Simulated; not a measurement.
# What other settings do to the phonons of In2Se (model cell, started as cuprite)

Aim: a phonon run on In2Se (model cell, started as cuprite) at the usual settings, then tests of other inputs against it.

Method: DFT PBEsol, scalar-relativistic, plane waves, PAW.

The structure was built from a prototype and need not be the compound's stable phase.

## 1. The starting structure

Symmetry: Pn-3m, No. 224, cubic system. Conventional cell: a = 6.628 Å, b = 6.628 Å, c = 6.628 Å, α = 90.00°, β = 90.00°, γ = 90.00°. Se has 4 In at 2.87 Å nearest. Nearest to In lie 2 Se at 2.87 Å. Farther neighbours and most contacts between anions are not listed.

Coordinates:

```cif
data_structure
_symmetry_space_group_name_H-M 'P 1'
_symmetry_Int_Tables_number 1
_cell_length_a 6.6284
_cell_length_b 6.6284
_cell_length_c 6.6284
_cell_angle_alpha 90.000
_cell_angle_beta 90.000
_cell_angle_gamma 90.000
_cell_volume 291.23
loop_
_atom_site_label
_atom_site_type_symbol
_atom_site_fract_x
_atom_site_fract_y
_atom_site_fract_z
_atom_site_occupancy
Se1 Se 0.00000 0.00000 0.00000 1
Se2 Se 0.50000 0.50000 0.50000 1
In3 In 0.25000 0.25000 0.25000 1
In4 In 0.75000 0.75000 0.25000 1
In5 In 0.75000 0.25000 0.75000 1
In6 In 0.25000 0.75000 0.75000 1
```

## 2. Zone-centre response

The cell comes from relaxations at this level that are not shown. The zone centre comes first: it holds the modes that light can see, as far as symmetry allows. No field response is asked, since the mesh shows no gap.

Input file input.yaml:

```yaml
crystal:
  lattice:
    - [6.6284302234, 0.0, 0.0]
    - [0.0, 6.6284302234, 0.0]
    - [0.0, 0.0, 6.6284302234]
  atoms:
    - { symbol: Se, position: [0.0, 0.0, 0.0] }
    - { symbol: Se, position: [0.5, 0.5, 0.5] }
    - { symbol: In, position: [0.25, 0.25, 0.25] }
    - { symbol: In, position: [0.75, 0.75, 0.25] }
    - { symbol: In, position: [0.75, 0.25, 0.75] }
    - { symbol: In, position: [0.25, 0.75, 0.75] }
kpoints:
  mp_grid: { grid: [6, 6, 6] }
hamiltonian:
  xc: pbesol
scf:
  occupations: { method: methfessel_paxton, width: 0.2 }
output:
  eigenvalues: true
phonons:
  method: dfpt
```

Run with:

```sh
> dft run input.yaml --threads 8 --pin off --max-ram 14336MiB --backend cpu --events-out ev --progress --plain --runs-dir out
```

Numbers of over 12 decimals in the logs are rounded to 6 here.

The program printed:

```text
Engine: dft, aarch64-unknown-linux-gnu
Pseudopotentials: kind: paw
Pseudopotential: Se, paw, valence charge 16, recommended cutoff 420 eV (normal), Se.paw
Pseudopotential: In, paw, valence charge 13, recommended cutoff 420 eV (normal), In.paw
Functional definition: PBEsol
  exchange = pbesol_x
  correlation = pbesol_c
Crystal: 6 atoms, lattice volume = 291.227 Å³
Basis set: ecut = 420 eV, 5695 PW (Γ), exchange–correlation on 96×96×96 points (8 copies of the dense FFT grid, shifted against one another)
Bands: 51, of which v1, the nominal top of the filled ones, is band 42 counted from 1 (41 counted from 0)
Symmetry: 48 space group operations
k-points: 68 of 216 (irreducible under 2 space group operations, time reversal used)
Non-local potential: Se, projectors of the file, l = 0: 2, l = 1: 2, l = 2: 3, l = 3: 1
Non-local potential: In, projectors of the file, l = 0: 2, l = 1: 2, l = 2: 2, l = 3: 2
PAW form: soft (Blöchl's): semilocal exchange-correlation on the pseudo side does not see the compensation charge
PAW frozen core: Se, regenerated for the run's functional, and the local potential with it (the file was generated under x = pbe(κ = 0.804, μ = 0.219515), c = pbe(β = 0.066725))
PAW frozen core: In, regenerated for the run's functional, and the local potential with it (the file was generated under x = pbe(κ = 0.804, μ = 0.219515), c = pbe(β = 0.066725))
PAW one-centre angular grid: Se, 590 points (default); XC on 64 Gauss nodes
PAW one-centre angular grid: In, 590 points (default); XC on 64 Gauss nodes
Initial density: superposition of atomic densities (neutral atoms: chi_scale 0, normalization atom), corrected by the library's trained network
Initial wavefunctions: pseudopotential atomic-orbital guess
Functional: x = pbesol(κ = 0.804, μ = 0.123457), c = pbesol(β = 0.046)
SCF iter   1: F=—  HF=-32947.147714 eV  |F-HF|=—  |Δ(HF+E_count)|=         —  Δρ=5.10e-3  dr2=2.18e-1  ethr=1.77e-3  ⟨swp⟩=7.1  Hψ=12612  notcnv=0
preconditioner: auto → LDOS  [metal: Δε(μ)=0.033 eV  Ē_g=12.756 eV  σ=0.200 eV  W_gap=0.14  n_scr=56 (ndim 8)  ℏωp=17.4 eV  f_vac=0.169  D(μ)=4.60/eV (n_scr^D=26)  β→1.0]
SCF iter   2: F=—  HF=-32947.123323 eV  |F-HF|=—  |Δ(HF+E_count)|=   2.44e-2  S|Δr|=    0.00e0  Δρ=1.40e-3  dr2=1.23e-2  ethr=2.59e-4  ⟨swp⟩=2.0  Hψ=4233  notcnv=0
SCF iter   3: F=—  HF=-32947.124426 eV  |F-HF|=—  |Δ(HF+E_count)|=   1.10e-3  S|Δr|=    0.00e0  Δρ=8.73e-4  dr2=1.80e-3  ethr=1.46e-5  ⟨swp⟩=2.0  Hψ=5490  notcnv=0
SCF iter   4: F=—  HF=-32947.123829 eV  |F-HF|=—  |Δ(HF+E_count)|=   5.97e-4  S|Δr|=    0.00e0  Δρ=2.53e-4  dr2=1.51e-4  ethr=2.15e-6  ⟨swp⟩=2.0  Hψ=5493  notcnv=0
SCF iter   5: F=—  HF=-32947.123807 eV  |F-HF|=—  |Δ(HF+E_count)|=   2.18e-5  S|Δr|=    0.00e0  Δρ=3.03e-5  dr2=3.82e-6  ethr=1.80e-7  ⟨swp⟩=2.0  Hψ=5483  notcnv=0
SCF iter   6: F=—  HF=-32947.123776 eV  |F-HF|=—  |Δ(HF+E_count)|=   3.10e-5  S|Δr|=    0.00e0  Δρ=1.05e-5  dr2=6.23e-7  ethr=4.55e-9  ⟨swp⟩=2.0  Hψ=6242  notcnv=0
SCF iter   7: F=—  HF=-32947.123776 eV  |F-HF|=—  |Δ(HF+E_count)|=   5.90e-7  S|Δr|=    0.00e0  Δρ=1.38e-6  dr2=3.38e-9  ethr=7.41e-10  ⟨swp⟩=2.0  Hψ=6171  notcnv=0
SCF iter   8: F=—  HF=-32947.123776 eV  |F-HF|=—  |Δ(HF+E_count)|=   4.13e-9  S|Δr|=    0.00e0  Δρ=4.70e-7  dr2=5.91e-10  ethr=4.03e-12  ⟨swp⟩=2.0  Hψ=6242  notcnv=0
SCF iter   9: F=—  HF=-32947.123776 eV  |F-HF|=—  |Δ(HF+E_count)|=  5.09e-10  S|Δr|=    0.00e0  Δρ=6.57e-8  dr2=1.56e-11  ethr=1.00e-12  ⟨swp⟩=2.0  Hψ=6173  notcnv=0
SCF iter  10: F=-32947.123776 eV  HF=-32947.123776 eV  |F-HF|=7.28e-12  |Δ(HF+E_count)|=  1.46e-11  S|Δr|=    0.00e0  Δρ=9.39e-9  dr2=2.88e-13  ethr=1.00e-12  ⟨swp⟩=11.7  Hψ=15479  notcnv=0
SCF 1 converged in 10 iterations: F = -32947.123776 eV  dr2 = 2.88e-13
  greatest PAW one-centre occupation: 1.000 electrons in one spin orbital (limit 2), on the Se atom at site 1 (counted from 0), in its partial waves of l = 2
DFPT response loops at Γ: preconditioner auto → none (partly filled bands, converged f_vac=0.230); β = 0.50; Broyden in place of MSR1
SCF converged after 10 iterations
Stability not checked: this state was not tested for a lower state beside it, because cold or Methfessel-Paxton smearing, or corrected tetrahedra, fill the levels in a way that the test cannot read (fill_not_monotonic; see scf.lower_state_search)
Free energy (F): -32947.123776 eV
Harris-Foulkes:  -32947.123776 eV  (|F-HF|=7.28e-12)
Internal energy: -32947.140452 eV  (E = F + TS)
E sigma→0 (E₀):  -32947.127945 eV
Entropy (-TS):   0.016676 eV (2.779 meV/atom)
Fermi energy:    3.251288 eV
--- Per-component energies (eV) ---
  E_band       = -1351.180651
  E_kinetic    = 1192.188490
  E_local      = -12907.831913  (includes V_loc(G=0)·N_el)
  E_nonlocal   = 283.532246
  E_hartree    = 5707.136237
  E_xc         = -1058.540898
  E_vxc        = -590.696929  (∫ρ·V_xc dr)
  E_paw        = -20051.406129  (= ΣΔE_a)
  E_vpaw       = -742.643918  (= ΣTr[D̂ρ^β])
  E_aug_tail   = -0.001075  (compensation charges beyond the density's cutoff)
  E_ewald      = -6115.177921
  E_core_change = 2.960511  (= ΣΔE_core)
  E_smearing   = 0.016676  (= −TS)
  E_closure    = 0.000000  (closes the sum)
  Σ components = -32947.123776   (vs F -32947.123776, Δ=0.00e0)
--- Band table (eV; the first three rows and the last of 68) ---
  k-point 0: bands = [... 38 lower, 0.4272, 2.9530, 2.9530, 3.3989, 3.3989, 3.3989, 5.3333, 5.3333, ... 5 higher]
  k-point 1: bands = [... 38 lower, 0.7138, 3.0468, 3.1305, 3.2329, 3.3015, 3.3015, 4.9948, 5.3773, ... 5 higher]
  k-point 2: bands = [... 38 lower, 1.3276, 2.7072, 3.1463, 3.1463, 3.3247, 3.6904, 4.3638, 5.2947, ... 5 higher]
  k-point 67: bands = [... 38 lower, 0.3429, 3.2853, 3.2853, 3.2853, 3.7690, 3.7690, 3.7690, 5.7305, ... 5 higher]
--- Phonons (Γ-DFPT): 2 representative perturbations + reference, on 68 of 216 k-points (Σ response iterations 7) ---
  k mesh reduced under 2 symmetry operations, with k and −k counted as one. Each operation leaves every solved perturbation unchanged. A smaller set is not used because it would not reduce the number of displacements times k-points to solve
  ASR residual: 2.673e-5 → 0.000e0 eV/Å²; symmetrization residual: 3.321e-5 eV/Å²
  ASR residual per site (eV/Å²): 2.67e-5 2.67e-5 1.13e-5 1.13e-5 1.13e-5 1.13e-5
  Γ frequencies (cm⁻¹): -116.34 -116.34 -116.34 -101.77 -101.77 -101.77 -73.98 -73.98 -73.98 -60.23 -60.23 0.00 0.00 0.00 37.13 37.13 37.13 118.95
  non-analytic LO–TO correction: not included (Born effective charges unavailable; polar crystals: no LO–TO splitting at Γ)
```

It took 43 s on 8 threads of Arm Neoverse V2, shared host; peak memory 3.7 GiB.

The column dr2 measures how far the density is from self-consistency, as an energy; F and HF (Harris–Foulkes) agree once it is small.

Numbers from this step:

| Quantity | Value |
| --- | --- |
| volume per atom | 48.54 Å³ |
| gap on the k-mesh | 0 eV |
| sum-rule residual before enforcement | 2.67e-5 eV/Å² |
| point group | m-3m |
| highest optical mode at the zone centre (no LO-TO term) | 119.0 cm⁻¹ |
| lowest optical zone-centre mode | -116.3 cm⁻¹ |

Patterns of degenerate modes are one choice out of their space. Modes at Γ, with each element's share of the kinetic energy (negative means imaginary):

```csv
mode,frequency (cm⁻¹),symmetry,Se %,In %
1,-116.3,T1u,74,26
2,-116.3,T1u,74,26
3,-116.3,T1u,74,26
4,-101.8,T2g,100,0
5,-101.8,T2g,100,0
6,-101.8,T2g,100,0
7,-74.0,T2u,0,100
8,-74.0,T2u,0,100
9,-74.0,T2u,0,100
10,-60.2,Eu,0,100
11,-60.2,Eu,0,100
12,0.0,acoustic,26,74
13,0.0,acoustic,26,74
14,0.0,acoustic,26,74
15,37.1,T1u,1,99
16,37.1,T1u,1,99
17,37.1,T1u,1,99
18,119.0,A2u,0,100
```

Displacements in mode 1 (-116.3 cm⁻¹), the largest set to 1:
```
Se1  0.00  0.34  1.00
Se2  0.00  0.34  1.00
In3  0.06 -0.07 -0.33
In4 -0.03 -0.16 -0.36
In5  0.03 -0.16 -0.36
In6 -0.06 -0.07 -0.33
```

Displacements in mode 18 (119.0 cm⁻¹), the largest set to 1:
```
Se1  0.00  0.00  0.00
Se2  0.00  0.00  0.00
In3  1.00  1.00  1.00
In4 -1.00 -1.00  1.00
In5 -1.00  1.00 -1.00
In6  1.00 -1.00 -1.00
```

Before it was imposed, the acoustic sum rule was missed by 2.7e-5 eV/Å². Small misses are needed for a sound result but don't prove that mesh and cutoff are converged. The lowest optical mode is imaginary, 116.3i cm⁻¹, so the energy falls along it.

## 3. The dispersion

Stability and thermal properties need the whole zone. Linear response on a 2×2×2 q mesh gives force constants as far as a supercell of that size would.

Edit input.yaml of step 2 so:

```diff
@@ -22 +22,8 @@
   method: dfpt
+  qmesh: [2, 2, 2]
+  temperatures: { t_max: 1000, t_step: 50 }
+  qpath:
+    path:
+      - [[0.0, 0.0, 0.0], [0.0, 0.5, 0.0], [0.5, 0.5, 0.0], [0.0, 0.0, 0.0], [0.5, 0.5, 0.5], [0.0, 0.5, 0.0]]
+      - [[0.5, 0.5, 0.5], [0.5, 0.5, 0.0]]
+    npoints: 10
```

The program printed:

```text
Warning: phonons: the dynamical matrix that this run interpolates holds no multipole term above the dipole-dipole one, and a site of this crystal is no centre of inversion, so its interpolated transverse optical and acoustic branches and sound speeds can stay off near Gamma, and the density of states and the thermodynamics with them. What a run solves at a wave vector of phonons.qpoints, Gamma apart, where the deck admits one, is free of this, and under fd what a larger phonons.supercell samples
[...]
Crystal: 6 atoms, lattice volume = 291.227 Å³
Basis set: ecut = 420 eV, 5695 PW (Γ), exchange–correlation on 96×96×96 points (8 copies of the dense FFT grid, shifted against one another)
Bands: 51, of which v1, the nominal top of the filled ones, is band 42 counted from 1 (41 counted from 0)
Symmetry: 48 space group operations
k-points: 20 of 216
[...]
SCF iter   1: F=—  HF=-32947.148115 eV  |F-HF|=—  |Δ(HF+E_count)|=         —  Δρ=5.09e-3  dr2=2.18e-1  ethr=1.77e-3  ⟨swp⟩=7.0  Hψ=3662  notcnv=0
[...]
SCF iter  10: F=-32947.123776 eV  HF=-32947.123776 eV  |F-HF|=1.46e-11  |Δ(HF+E_count)|=    0.00e0  S|Δr|=    0.00e0  Δρ=1.02e-8  dr2=3.81e-13  ethr=1.00e-12  ⟨swp⟩=11.8  Hψ=4573  notcnv=0
SCF 1 converged in 10 iterations: F = -32947.123776 eV  dr2 = 3.81e-13
[...]
iter 1 solved again at ethr=2.62e-7 eV; its pass at ethr=3.10e-3 eV (dr2=2.20e-4 eV) is discarded
SCF iter   1: F=—  HF=-32947.123808 eV  |F-HF|=—  |Δ(HF+E_count)|=         —  Δρ=1.10e-6  dr2=1.50e-9  ethr=2.62e-7  ⟨swp⟩=3.2  Hψ=5871  notcnv=0
eigensolver tolerance schedule: the retry pair's looser diagonalisation over-reported the residual by 146857.79 of it (diagonalisation noise at an unbounded share of the residual, at the tolerance the schedule requests for it); recorded, not acted on — ethr = c·dr2/N_el stays at c = 1.0e-1
[...]
SCF iter   2: F=—  HF=-32947.123776 eV  |F-HF|=—  |Δ(HF+E_count)|=   3.24e-5  S|Δr|=    0.00e0  Δρ=1.62e-6  dr2=3.57e-9  ethr=1.78e-12  ⟨swp⟩=4.0  Hψ=2837  notcnv=0
[...]
SCF iter   8: F=-32947.123776 eV  HF=-32947.123776 eV  |F-HF|=7.28e-12  |Δ(HF+E_count)|=  2.91e-11  S|Δr|=    0.00e0  Δρ=8.08e-8  dr2=8.05e-12  ethr=1.00e-12  ⟨swp⟩=1.1  Hψ=2143  notcnv=0
SCF 2 converged in 8 iterations: F = -32947.123776 eV  dr2 = 8.05e-12
phonons: the bands overlap, so this run is a metal and interpolates without the dipole-dipole term. If the crystal is really an insulator or semiconductor, its LO-TO splitting is missing
NSCF: frozen V_eff on 20 k-points
[...]
DFPT response loops at q = (0, 0, 0) (fractional): preconditioner auto → none (partly filled bands, converged f_vac=0.230); β = 0.50; Broyden in place of MSR1
[...]
SCF converged after 10 iterations
[...]
Free energy (F): -32947.123776 eV
[...]
Internal energy: -32947.140452 eV  (E = F + TS)
E sigma→0 (E₀):  -32947.127945 eV
Entropy (-TS):   0.016676 eV (2.779 meV/atom)
Fermi energy:    3.251288 eV
[...]
--- Band table (eV; the first three rows and the last of 20) ---
  k-point 0: bands = [... 38 lower, 0.4272, 2.9530, 2.9530, 3.3989, 3.3989, 3.3989, 5.3333, 5.3333, ... 5 higher]
  k-point 1: bands = [... 38 lower, 0.7138, 3.0468, 3.1305, 3.2329, 3.3015, 3.3015, 4.9948, 5.3773, ... 5 higher]
  k-point 2: bands = [... 38 lower, 1.3276, 2.7072, 3.1463, 3.1463, 3.3247, 3.6904, 4.3638, 5.2947, ... 5 higher]
  k-point 19: bands = [... 38 lower, 0.3429, 3.2853, 3.2853, 3.2853, 3.7690, 3.7690, 3.7690, 5.7305, ... 5 higher]
--- Phonons (Γ-DFPT): 2 representative perturbations + reference (Σ response iterations 6) ---
  ASR residual: 6.713e-5 → 0.000e0 eV/Å²; symmetrization residual: 1.974e-5 eV/Å²
  ASR residual per site (eV/Å²): 6.71e-5 6.71e-5 2.19e-5 2.19e-5 2.19e-5 2.19e-5
[...]
--- Phonons (arbitrary-q DFPT): 4 irreducible q on the 2×2×2 mesh ---
  q = [0.0000, 0.0000, 0.0000] (star 1, of the zone-centre solve; hermiticity 1.34e-5, symmetrization 2.47e-11): -116.34 -116.34 -116.34 -101.77 -101.77 -101.77 -73.98 -73.98 -73.98 -60.23 -60.23 -0.00 0.00 0.00 37.13 37.13 37.13 118.95
  q = [0.0000, 0.0000, -0.5000] (star 3, 4 solved perturbations in 284 linear systems a pass and spin channel, the states on 112 of 216 k-point pairs; hermiticity 2.28e-5, symmetrization 1.94e-11): -98.33 -98.33 -83.88 -83.88 -74.23 -74.23 -64.81 -64.81 -40.33 -40.33 -16.47 -16.47 29.33 29.33 38.38 38.38 81.28 81.28
[...]
sum rule: each row above includes the acoustic sum rule's correction from the zone centre's row sums; it moved no ω² by more than (0.48 cm⁻¹)²
  mesh force constants: q→R imaginary residual 2.74e-17; ASR residual 6.713e-5 → 0.000e0 eV/Å²; symmetrization residual 6.661e-16 eV/Å²
  interpolated dispersion: 62 rows × 18 modes
  density of states and harmonic sums: on the 10×10×10 q-mesh, interpolated from the force constants of a 2×2×2 supercell (no non-analytic term)
  largest difference from the sums on the solved wave vectors: F 2.26e-1 eV, S 2.81e-4 and C_V 5.54e-5 eV/K
  zero-point energy: 0.016775 eV/cell   skipped modes (ω ≤ 0): 711, of them read as no rigid motion or as one in doubt: 708 (1.261e1 modes/cell left out, lowest -116.34 cm⁻¹)   left out of the sums: 7.01e-1 of the cell's modes: C_V's classical limit lies that fraction below 3 k_B per atom; for a crystal, a wire or a layer, F and S can be off by more, and a phonons.interpolated_qmesh denser along its periods is the remedy for the sampling
```

It took 3.1 min on 8 threads; peak memory 4.3 GiB; 24 min of CPU time.

Numbers from this step:

| Quantity | Value |
| --- | --- |
| sum-rule residual before enforcement | 6.71e-5 eV/Å² |
| lowest frequency on the path | -116.5 cm⁻¹ |
| highest frequency on the path or at a solved wavevector | 124.2 cm⁻¹ |
| lowest mode on the q mesh (acoustic modes at Γ apart) | -116.3 cm⁻¹ |

Frequencies (cm⁻¹) solved at each irreducible wavevector; negative means imaginary. Frequencies by wavevector, by row:

```csv
q in reciprocal lattice units,star,mode 1,mode 2,mode 3,mode 4,mode 16,mode 17,mode 18
0 0 0,1,-116.3,-116.3,-116.3,-101.8,37.1,37.1,119
0 0 -0.5,3,-98.3,-98.3,-83.9,-83.9,38.4,81.3,81.3
0 -0.5 -0.5,3,-105.4,-105.4,-90.4,-90.4,37.9,84.8,84.8
-0.5 -0.5 -0.5,1,-104.7,-104.7,-104.7,-82.5,42.7,42.7,124.2
```

Symmetry leaves 4 wavevectors to solve. The lowest mode among them, the acoustic zeros apart, lies at Γ and is imaginary, 116.3i cm⁻¹, so the energy falls along it.

(Part 1 of 2 ends here.)

[Logs are printed without paths, hosts, clocks, repeated set-up lines and the standing remarks that a program may print on its own settings, such as how far it seeks lower states.]

[Hosts, paths, dates, database ids (printed as entryN), source tags and the programs' standing remarks are cut or masked in the printed files.]
